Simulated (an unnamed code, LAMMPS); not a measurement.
# A ladder of settings on liquid dimethylformamide at 298 K (108 atoms), part 2 of 4

Aim: see how far forces, energy, pressure and gap of liquid dimethylformamide at 298 K (108 atoms) move when the settings change, and what each change costs. A setting counts as converged where the r.m.s. difference of forces stays under 1 % of the r.m.s. force.

unnamed code; Kohn-Sham DFT, PBE+D3(BJ), PAW (set soft_2), plane waves.

The cell: 27 C, 9 N, 9 O and 63 H. The network of contacts between molecules at the start is that of the classical potential that made the cell. The density was typed from a rule of thumb and may lie off the real one at this temperature. Sampling is at Γ alone, for a cell whose shortest periodic width is 10 Å.

So far. Step 3 (Plane-wave single point): The r.m.s. force component of 0.86 eV/Å and the pressure of 1.0 GPa set the scale for the differences below.

### Step 4. Support functions medium

The cell is solved in localised support functions. Besides, the program derives a nominal cutoff of 464 eV for this run, against the reference's 420.

This step: Kohn-Sham DFT, PBE+D3(BJ), PAW (set soft_2), localised support functions (medium) (unnamed code).

File input.yaml:

```yaml
crystal:
  lattice:
    - [10.49648, 0.0, 0.0]
    - [0.0, 10.49648, 0.0]
    - [0.0, 0.0, 10.49648]
  atoms:
    [... the 108 atom lines of step 3 ...]
kpoints:
  mp_grid: { grid: [1, 1, 1] }
hamiltonian:
  xc: pbe
  dispersion: d3bj
scf:
  occupations: { method: fixed }
  eigensolver: { kind: { support_functions: { accuracy: medium } } }
  max_iter: 150
output:
  forces: true
  stress: true
  populations: true
  dos:
    method: { smearing: { sigma: 0.1 } }
    de: 0.1
    projected: { site_lists: { C: [C], H: [H], "N": ["N"], O: [O] } }
  eigenvalues: true
```

Command:

```bash
$ dft run input.yaml --threads 4 --pin off --max-ram 8192MiB --backend cpu --events-out ev --progress --plain --runs-dir out
```

Numbers of over 12 decimals in the logs are rounded to 6 here.

Output:

```text
Warning: scf.eigensolver.kind.support_functions: disabling space-group detection — the functions' gradient is summed over unrotated k-points, so no spatial operation reduces the k-mesh or symmetrises the density; time reversal is kept, so that k and −k are solved as one point where they differ and the mesh holds both, and exact exchange and, on two spinor components, a DFT+U term hold to it where the run has them: [...]
Warning: basis.ecutwfc = 464 eV, auto-derived: no grid that the accuracy of the support functions lays serves the files at the lower one that their records recommend; a deck with other species or settings can derive another value
settings of this run that can trade accuracy for cost: scf.eigensolver.kind.support_functions [...]
[...]
Crystal: 108 atoms, lattice volume = 1156.461 Å³
Basis set: ecut = 464 eV, 26145 PW (Γ), exchange–correlation on 150×150×150 points (8 copies of the dense FFT grid, shifted against one another)
Bands: 162, of which v1, the nominal top of the filled ones, is band 135 counted from 1 (134 counted from 0)
Symmetry: 1 space group operations
k-points: 1
[...]
SCF iter   1: F=—  HF=-16374.449331 eV  |F-HF|=—  |Δ(HF+E_count)|=         —  Δρ=1.03e-1  dr2=1.25e2  ethr=1.00e-1
[...]
SCF iter  12: F=—  HF=-16348.286843 eV  |F-HF|=—  |Δ(HF+E_count)|=   6.00e-4  Δρ=2.02e-5  dr2=6.02e-6  ethr=6.08e-9  κ⁻¹=6.4e-5(r=7)
SCF iter  13: F=-16348.287284 eV  HF=-16348.287285 eV  |F-HF|=5.24e-7  |Δ(HF+E_count)|=   4.41e-4  Δρ=1.32e-5  dr2=1.58e-6  ethr=2.23e-9
SCF 1 converged in 13 iterations: F = -16348.293640 eV  dr2 = 1.58e-6
[...]
output.dos: on the support functions the solved levels are converged up to 5.796 eV from the Fermi level, so that the curves end at 5.184 eV, below the run's highest bands: a larger scf.n_extra_bands or scf.max_iter (beside forces or a stress its default or more) can extend them
SCF converged after 13 iterations
Stability not checked: this state was not tested for a lower state beside it, because the mixer in use, unlike msr1, does not test its closes by its own steps (another_mixer; see scf.mixing.algorithm and scf.lower_state_search)
Free energy (F): -16348.293640 eV
[...]
Internal energy: -16348.293640 eV  (E = F + TS)
E sigma→0 (E₀):  -16348.293640 eV
Fermi energy:    -0.814240 eV
[...]
Σ components = -16348.293640   (vs F -16348.293640, Δ=0.00e0)
--- Forces (eV/Å), atoms counted from 1 ---
  atom   1  C     -0.24607591    -1.17201036     1.01239934
  atom   2  N      0.59777357     2.30522900     0.84887050
  atom   3  C     -1.85054754    -2.90978062     0.31921323
  atom   4  C      1.21205817     0.60642126     0.40427936
[...]
atom 108  H     -0.36397652    -0.07135537     0.21450749
  max |Σ_I F_I| component: 1.81e-3 eV/Å
--- Stress (GPa, compression-positive) ---
        1.098735       0.334673      -0.488181
        0.334675       1.695514      -0.612002
       -0.488181      -0.612001       0.218069
  P = ⅓ Tr σ = 1.0041 GPa (10.041 kbar)
--- Band table (eV) ---
[...]
--- Löwdin populations: 108 sites ---
  site symbol       q [e]
     0      C      4.3582
     1      N      5.0753
     2      C      4.3549
[...]
107      H      0.8418
  spilling = 0.014069 (of n_electrons = 270.000000)
[...]
```

It took 1.7 min on 4 threads of Intel Xeon Platinum 8259CL at 2.50GHz (Skylake/Cascade Lake), shared host; peak memory 2.3 GiB.

The program notes that the band table was not solved further than the SCF left it and it switched symmetry off.

Keys that differ from the reference: support_functions.accuracy = "medium" and scf.max_iter = 150.

Forces differ from the reference by 5.9 meV/Å r.m.s., 0.69 % of their size, within a tolerance of 1 %; the energy by -3.8 meV/atom and the pressure by -0.039 GPa. It took 1.7 min and 13 cycles; the reference's time can't be set against it, since the two runs asked for unlike analyses.

### Step 5. Charge +1 (smearing 0.025 eV, spin polarised)

One electron is taken out with the atoms held, which probes the frontier levels; spin is allowed. Besides, the occupations change to fermi-dirac smearing of 0.025 eV.

This step: Kohn-Sham DFT, PBE+D3(BJ), PAW (set soft_2), plane waves (unnamed code).

input.yaml, the sections that differ from step 4:

```yaml
total_charge: 1
scf:
  occupations: { method: fermi_dirac, width: 0.025 }
  lower_state_search: "off"
output:
  forces: true
  stress: true
  populations: true
  dos:
    method: { smearing: { sigma: 0.08 } }
    de: 0.1
    projected: { site_lists: { C: [C], H: [H], "N": ["N"], O: [O] } }
  eigenvalues: true
  write_density: true
  write_potential: true
  volumetric_format: npy
magnetization:
  spin_polarized: true
# crystal, kpoints, hamiltonian: as in step 4
```

Output:

```text
[...]
Crystal: 108 atoms, lattice volume = 1156.461 Å³
Basis set: ecut = 420 eV, 22647 PW (Γ), exchange–correlation on 144×144×144 points (8 copies of the dense FFT grid, shifted against one another)
Bands: 243, of which v1, the nominal top of the filled ones, is band 135 counted from 1 (134 counted from 0)
Symmetry: 1 space group operations
[...]
k-points: 1
[...]
SCF iter   1: F=—  HF=-16400.163499 eV  |F-HF|=—  |Δ(HF+E_count)|=         —  Δρ=5.69e-2 (↑5.69e-2 ↓5.69e-2)  dr2=1.59e2  dr2_m=0.00e0  M=0.000 μB ∫|m|=0.000 μB  β_m=0.30  ethr=3.10e-3  ⟨swp⟩=6.0  Hψ=1124  notcnv=0  defer=12
[...]
spin=Collinear: Resta preconditioning applied to the charge; magnetization (m = ρ↑ − ρ↓) channel mixes plain (no charge-response kernel on spin).
SCF iter   2: F=—  HF=-16365.866154 eV  |F-HF|=—  |Δ(HF+E_count)|=    3.43e1  Δρ=3.62e-2 (↑3.62e-2 ↓3.62e-2)  dr2=5.75e1  dr2_m=0.00e0  M=0.000 μB ∫|m|=0.000 μB  β_m=0.48  ethr=3.10e-3  ⟨swp⟩=3.0  Hψ=422  notcnv=0  defer=102
SCF iter   3: F=—  HF=-16354.618386 eV  |F-HF|=—  |Δ(HF+E_count)|=    1.12e1  Δρ=2.67e-2 (↑2.67e-2 ↓2.67e-2)  dr2=3.53e1  dr2_m=0.00e0  M=0.000 μB ∫|m|=0.000 μB  β_m=0.41  ethr=3.10e-3  ⟨swp⟩=3.0  Hψ=447  notcnv=0  defer=102
[...]
SCF iter  38: F=-16346.906293 eV  HF=-16346.906293 eV  |F-HF|=4.22e-9  |Δ(HF+E_count)|=   2.53e-9  Δρ=5.87e-7 (↑1.49e-7 ↓5.87e-7)  dr2=5.41e-9  dr2_m=1.17e-9  M=0.969 μB ∫|m|=1.116 μB  β_m=0.28  ethr=4.30e-12  ⟨swp⟩=5.0  Hψ=2005  notcnv=0
SCF iter  39: F=-16346.906293 eV  HF=-16346.906293 eV  |F-HF|=1.08e-9  |Δ(HF+E_count)|=  4.00e-11  Δρ=2.38e-7 (↑1.16e-7 ↓2.38e-7)  dr2=1.39e-9  dr2_m=2.11e-10  M=0.969 μB ∫|m|=1.116 μB  ethr=2.01e-12  ⟨swp⟩=5.0  Hψ=1748  notcnv=0
SCF 1 converged in 39 iterations: F = -16346.906293 eV  dr2 = 1.39e-9
[...]
SCF converged after 39 iterations
Magnetization: 0.9688 μB (134.9844 up, 134.0156 down)
Absolute magnetization: 1.1167 μB (∫|ρ↑−ρ↓|, with the PAW one-centre terms)
[...]
Per-site moments (μB) at R_I (Å): [(-2.07370745220726e-5, 0.441865), (0.010200, 0.557873), (0.000152945, 0.438652), (-0.000904023, 0.469317), (0.00756103, 0.503115), [...]
Free energy (F): -16346.906293 eV
[...]
Internal energy: -16346.855426 eV  (E = F + TS)
E sigma→0 (E₀):  -16346.880859 eV
Entropy (-TS):   -0.050867 eV (-0.471 meV/atom)
Fermi energy:    -1.083542 eV
[...]
Σ components = -16346.906293   (vs F -16346.906293, Δ=0.00e0)
--- Forces (eV/Å), atoms counted from 1 ---
  atom   1  C     -0.19636834    -1.19253034     1.02132590
  atom   2  N      0.52672726     2.36105545     0.79186859
  atom   3  C     -1.78214056    -2.91260271     0.33465286
  atom   4  C      1.22296868     0.59337705     0.50829770
[...]
atom 108  H     -0.36794548    -0.06805571     0.22284455
  max |Σ_I F_I| component: 3.73e-6 eV/Å
--- Stress (GPa, compression-positive) ---
        1.262824       0.356763      -0.444814
        0.356765       1.929245      -0.627304
       -0.444814      -0.627305       0.389480
  P = ⅓ Tr σ = 1.1938 GPa (11.938 kbar)
--- Band table (eV) ---
[...]
--- Löwdin populations: 108 sites ---
  site symbol       q [e]    m [muB]
     0      C      4.3551    -0.0003
     1      N      5.0614     0.0217
     2      C      4.3516     0.0003
[...]
107      H      0.8420     0.0010
  spilling = 0.014154 (of n_electrons = 269.000000)
```

Run time: 36 s. Hardware: 4 threads; peak memory 1.9 GiB; 2.2 min of CPU time.

The program notes that spin was on with no starting moments.

Keys that differ from the reference: magnetization.spin_polarized = true, scf.lower_state_search = "off", scf.occupations.method = "fermi_dirac", scf.occupations.width = 0.025 and total_charge = 1.

Forces differ from the reference by 64 meV/Å r.m.s., 7.4 % of their size. It took 2.5 times the reference's time (shared host, so rough). The charged cell sits on a uniform background, and 4 levels, counted over both spins, are partly filled, with a moment of 0.97 μB; smearing, self-interaction or a start without moments can each leave the charge so.

Read from the output:

```
free energy                             : -16346.9063 eV
free energy per atom                    : -151.3602 eV/atom
SCF cycles                              : 39
pressure                                : 1.194 GPa
r.m.s. force component                  : 0.8419 eV/Å
longest force                           : 4.131 eV/Å
Fermi energy                            : -1.084 eV
levels partly filled by over 2 per cent : 4
total moment                            : 0.9688 μB
absolute moment                         : 1.117 μB
spilling of the projection              : 0.01415
```

Length of the force by element and coordination:

```
element  coordination  atoms  mean length of the force (eV/Å)  spread  least  most
      C           all     27                             1.79   0.773  0.749  3.43
      C             3      9                             1.43   0.382  0.849  2.24
      C             4     18                             1.97   0.851  0.749  3.43
      H           all     63                            0.879   0.404  0.264  2.21
      N           all      9                             1.85    1.37  0.297  4.13
      O           all      9                             1.44   0.476  0.707  2.40
```

Löwdin charges by element and coordination (they lack the spilled electrons, 0.035 e an atom on average):

```
element  coordination  atoms  mean charge (e)  spread    least     most
      C           all     27           -0.122   0.305   -0.361    0.324
      C             3      9            0.309  0.0119    0.282    0.324
      C             4     18           -0.338  0.0158   -0.361   -0.309
      H           all     63            0.196  0.0196    0.140    0.228
      N           all      9          -0.0514  0.0161  -0.0847  -0.0331
      O           all      9           -0.420   0.016   -0.450   -0.401
```

Density of states as counts of states in windows of 1 eV (from the Fermi level), total and the larger projections:

```
from (eV)  to (eV)  total up  total down   C p   H s   O p  N p  C s
      -14      -13       0.0         0.0   0.0   0.0   0.0  0.0  0.0
      -13      -12      10.0        10.0   0.9   4.9   0.0  4.8  8.9
      -12      -11       8.0         8.0   1.8   3.2   0.1  4.2  5.6
      -11       -9       0.0         0.0   0.0   0.0   0.0  0.0  0.0
       -9       -8       9.0         9.0   5.8   5.2   0.6  1.1  3.2
       -8       -7       5.6         5.2   5.2   2.1   0.7  2.0  0.5
       -7       -6      13.4        13.0  12.1   4.7   2.0  5.8  0.6
       -6       -5       8.1         8.8   6.0   2.4   3.1  3.4  0.5
       -5       -4      21.8        21.2  20.6  10.9   7.4  2.2  0.2
       -4       -3      23.0        23.5  23.4  11.3   8.8  1.8  0.2
       -3       -2       0.2         0.2   0.2   0.1   0.1  0.0  0.0
       -2       -1       0.1         0.0   0.0   0.0   0.0  0.0  0.0
       -1        0      17.9        17.5   1.8   4.5  18.8  9.4  0.1
        0        1       0.0         0.5   0.0   0.1   0.2  0.2  0.0
        1        3       0.0         0.0   0.0   0.0   0.0  0.0  0.0
        3        4       0.1         0.1   0.1   0.0   0.0  0.0  0.0
        4        5       8.8         8.5   7.7   2.2   3.3  1.8  0.7
```

The curve was stored every 0.100 eV, coarse against its broadening of 0.08 eV, so these counts are rough.

Between -21 and -14 eV lie 36 more states.

The levels nearest the highest filled one (over half full), pooled over k-points and spins:

```
level less the highest filled one (eV)  occupation
                                -0.112        0.99
                                -0.112        0.99
                                 -0.07       0.948
                               -0.0559       0.911
                               -0.0129       0.648
                                     0       0.524
                                  4.11           0
                                  4.13           0
                                  4.47           0
                                  4.47           0
                                  4.55           0
                                  4.56           0
```

Spin density in the bc plane at fractional x = 0.502, with atoms of C and N and H and O within 0.2 Å of it.

Ten even steps from '_' (-0.60 × 1e-2 e/Å³) to '@' (9.10 × 1e-2 e/Å³), each cell a mean:
```
......______________..--::______________________________..
______________________..__________________________________
__________________________________________________________
____________________________________________________..==--
____________________________________________________..==--
________________________________________..::..____________
________________________________________--@@##..__________
________________________________________::++**==..________
________________________________..__________::::..________
______________________________......______________________
______________________......____..________________________
____________________..--**--______________________________
____________________..==@@--______..______________________
______________________..##%%::____________________________
______________________..----..____________________________
________________________....______________________________
__________________________________________________________
__________________________________________________________
__________________________________________________________
__________________________________________________________
__________________________________________________________
________________________________....______________________
________________________..________________________________
____________________..::::..__________________________..__
```
Columns run along b (10.5 Å), rows up along c (10.5 Å). Atoms in or near the plane, at fractional coordinates: C at (0.56, 0.51), N at (0.43, 0.45), N at (0.41, 0.00), H at (0.57, 0.11), H at (0.48, 0.82), N at (0.95, 0.81), C at (0.04, 0.72), O at (0.76, 0.69), H at (0.08, 0.96), H at (0.92, 0.01).

Valence density in the bc plane at fractional x = 0.502, with atoms of C and N and H and O within 0.2 Å of it. It is the smooth field of the valence electrons, not physical close to the nuclei.

Ten steps, logarithmic in the rise over the least value, from '0' (0.0 e/Å³) to '9' (6.2 e/Å³), each cell a mean:
```
67642001246887532110000113567
76641001235775321100012222466
64321011345665321000134433567
64211012345666531000135655788
75432112333455531000235667888
76653111111123210002467766677
67753100000000000013689864345
66642100000000112113699852124
44431000000001244322477631123
22110000000012356531233210011
00000000012333567642100000000
00000000123566677753100000000
00000011135788766653100000000
00000011224788654432100000000
00000011123565422211000000000
00000000111222110000000000000
00000000000000000000000000000
00000000001000000000000000000
00000001122210000000000000000
00000012444321112210000000000
00000124666421235421000000000
00000135776543456531000000111
21110135667776555421000002343
44421123457887654310000013665
```
Columns run along b (10.5 Å), rows up along c (10.5 Å). Atoms in or near the plane, at fractional coordinates: C at (0.56, 0.51), N at (0.43, 0.45), N at (0.41, 0.00), H at (0.57, 0.11), H at (0.48, 0.82), N at (0.95, 0.81), C at (0.04, 0.72), O at (0.76, 0.69), H at (0.08, 0.96), H at (0.92, 0.01).

### Step 6. Cutoff 250 eV

A lower cutoff means fewer plane waves; the question is what that does to the forces. It goes from 420 to 250 eV.

input.yaml, the sections that differ from step 5:

```yaml
scf:
  occupations: { method: fixed }
output:
  forces: true
  stress: true
  populations: true
  dos:
    method: { smearing: { sigma: 0.1 } }
    de: 0.1
    projected: { site_lists: { C: [C], H: [H], "N": ["N"], O: [O] } }
  eigenvalues: true
basis:
  ecutwfc: "250 eV"
# crystal, kpoints, hamiltonian: as in step 5
# total_charge: removed
# magnetization: removed
```

Output:

```text
Warning: basis.ecutwfc = 250 eV is below the records' recommended 420 eV, and the density's cutoff is lower with it unless basis.ecutrho_ratio is high enough to keep the records' density cutoff: compare with a run at a higher cutoff
[...]
Crystal: 108 atoms, lattice volume = 1156.461 Å³
Basis set: ecut = 250 eV, 10395 PW (Γ), exchange–correlation on 120×120×120 points (8 copies of the dense FFT grid, shifted against one another)
Bands: 243, of which v1, the nominal top of the filled ones, is band 135 counted from 1 (134 counted from 0)
Symmetry: 1 space group operations
[...]
k-points: 1
[...]
SCF iter   1: F=—  HF=-16301.219626 eV  |F-HF|=—  |Δ(HF+E_count)|=         —  Δρ=2.63e-2  dr2=2.27e0  ethr=1.77e-3  ⟨swp⟩=5.0  Hψ=836  notcnv=0  defer=105
[...]
SCF iter  11: F=-16301.044699 eV  HF=-16301.044699 eV  |F-HF|=3.21e-9  |Δ(HF+E_count)|=   9.72e-9  Δρ=1.28e-6  dr2=1.88e-8  ethr=3.70e-11  ⟨swp⟩=4.0  Hψ=604  notcnv=0
SCF 1 converged in 11 iterations: F = -16301.044699 eV  dr2 = 1.88e-8
[...]
SCF converged after 11 iterations
Free energy (F): -16301.044699 eV
[...]
Internal energy: -16301.044699 eV  (E = F + TS)
E sigma→0 (E₀):  -16301.044699 eV
Fermi energy:    -0.774527 eV
[...]
--- Forces (eV/Å), atoms counted from 1 ---
  atom   1  C     -0.38572714    -0.68691324     1.42780044
  atom   2  N      0.84452347     2.13166695     0.81728305
  atom   3  C     -1.88415279    -2.58137419    -0.30039509
  atom   4  C      1.25948222    -0.08030987     0.36592412
  atom   5  O     -0.01866409    -0.80094936    -0.34567416
  atom   6  H      0.73637649     0.75028917    -0.81464002
  atom   7  H     -0.64131076     0.05535104    -0.08454873
  atom   8  H      0.06727421    -0.34447860     0.52456469
  atom   9  H      0.59299955     1.00383097     0.28560291
  atom  10  H      0.03401639     0.21402736    -0.59219076
  atom  11  H     -0.09127171     0.46908421    -0.87595433
  atom  12  H     -0.57942025     0.07313507    -0.35060327
  atom  13  C     -0.97127073     2.77513641    -0.39817549
  atom  14  N     -0.44530561    -0.97973076    -0.85899896
[...]
atom 107  H     -0.36415370     0.51611430    -0.03770045
  atom 108  H     -0.49773517    -0.03884492     0.22168400
  max |Σ_I F_I| component: 6.92e-5 eV/Å
--- Stress (GPa, compression-positive) ---
        2.737979       0.230675      -0.308957
        0.230676       3.590525      -0.572024
       -0.308957      -0.572026       2.235025
  P = ⅓ Tr σ = 2.8545 GPa (28.545 kbar)
--- Band table (eV) ---
[...]
--- Löwdin populations: 108 sites ---
  site symbol       q [e]
     0      C      4.3580
     1      N      5.0835
     2      C      4.3547
[...]
107      H      0.8412
  spilling = 0.013923 (of n_electrons = 270.000000)
```

Wall time 5.7 s (4 threads); peak memory 0.78 GiB; 20 s of CPU time.

The program notes that the cutoff lies under the one recommended for these potentials.

Forces differ from the reference by 215 meV/Å r.m.s., 25 % of their size, far over a tolerance of 1 %; the energy by +434 meV/atom, the pressure by +1.8 GPa and the gap by +0.0057 eV. The setting is coarser than the default on purpose.

(Continued in part 3 of 4.)

[Logs are printed without paths, hosts, clocks, repeated set-up lines and the standing remarks that a program may print on its own settings, such as how far it seeks lower states.]

[Hosts, paths, dates, database ids (printed as entryN), source tags and the programs' standing remarks are cut or masked in the printed files.]
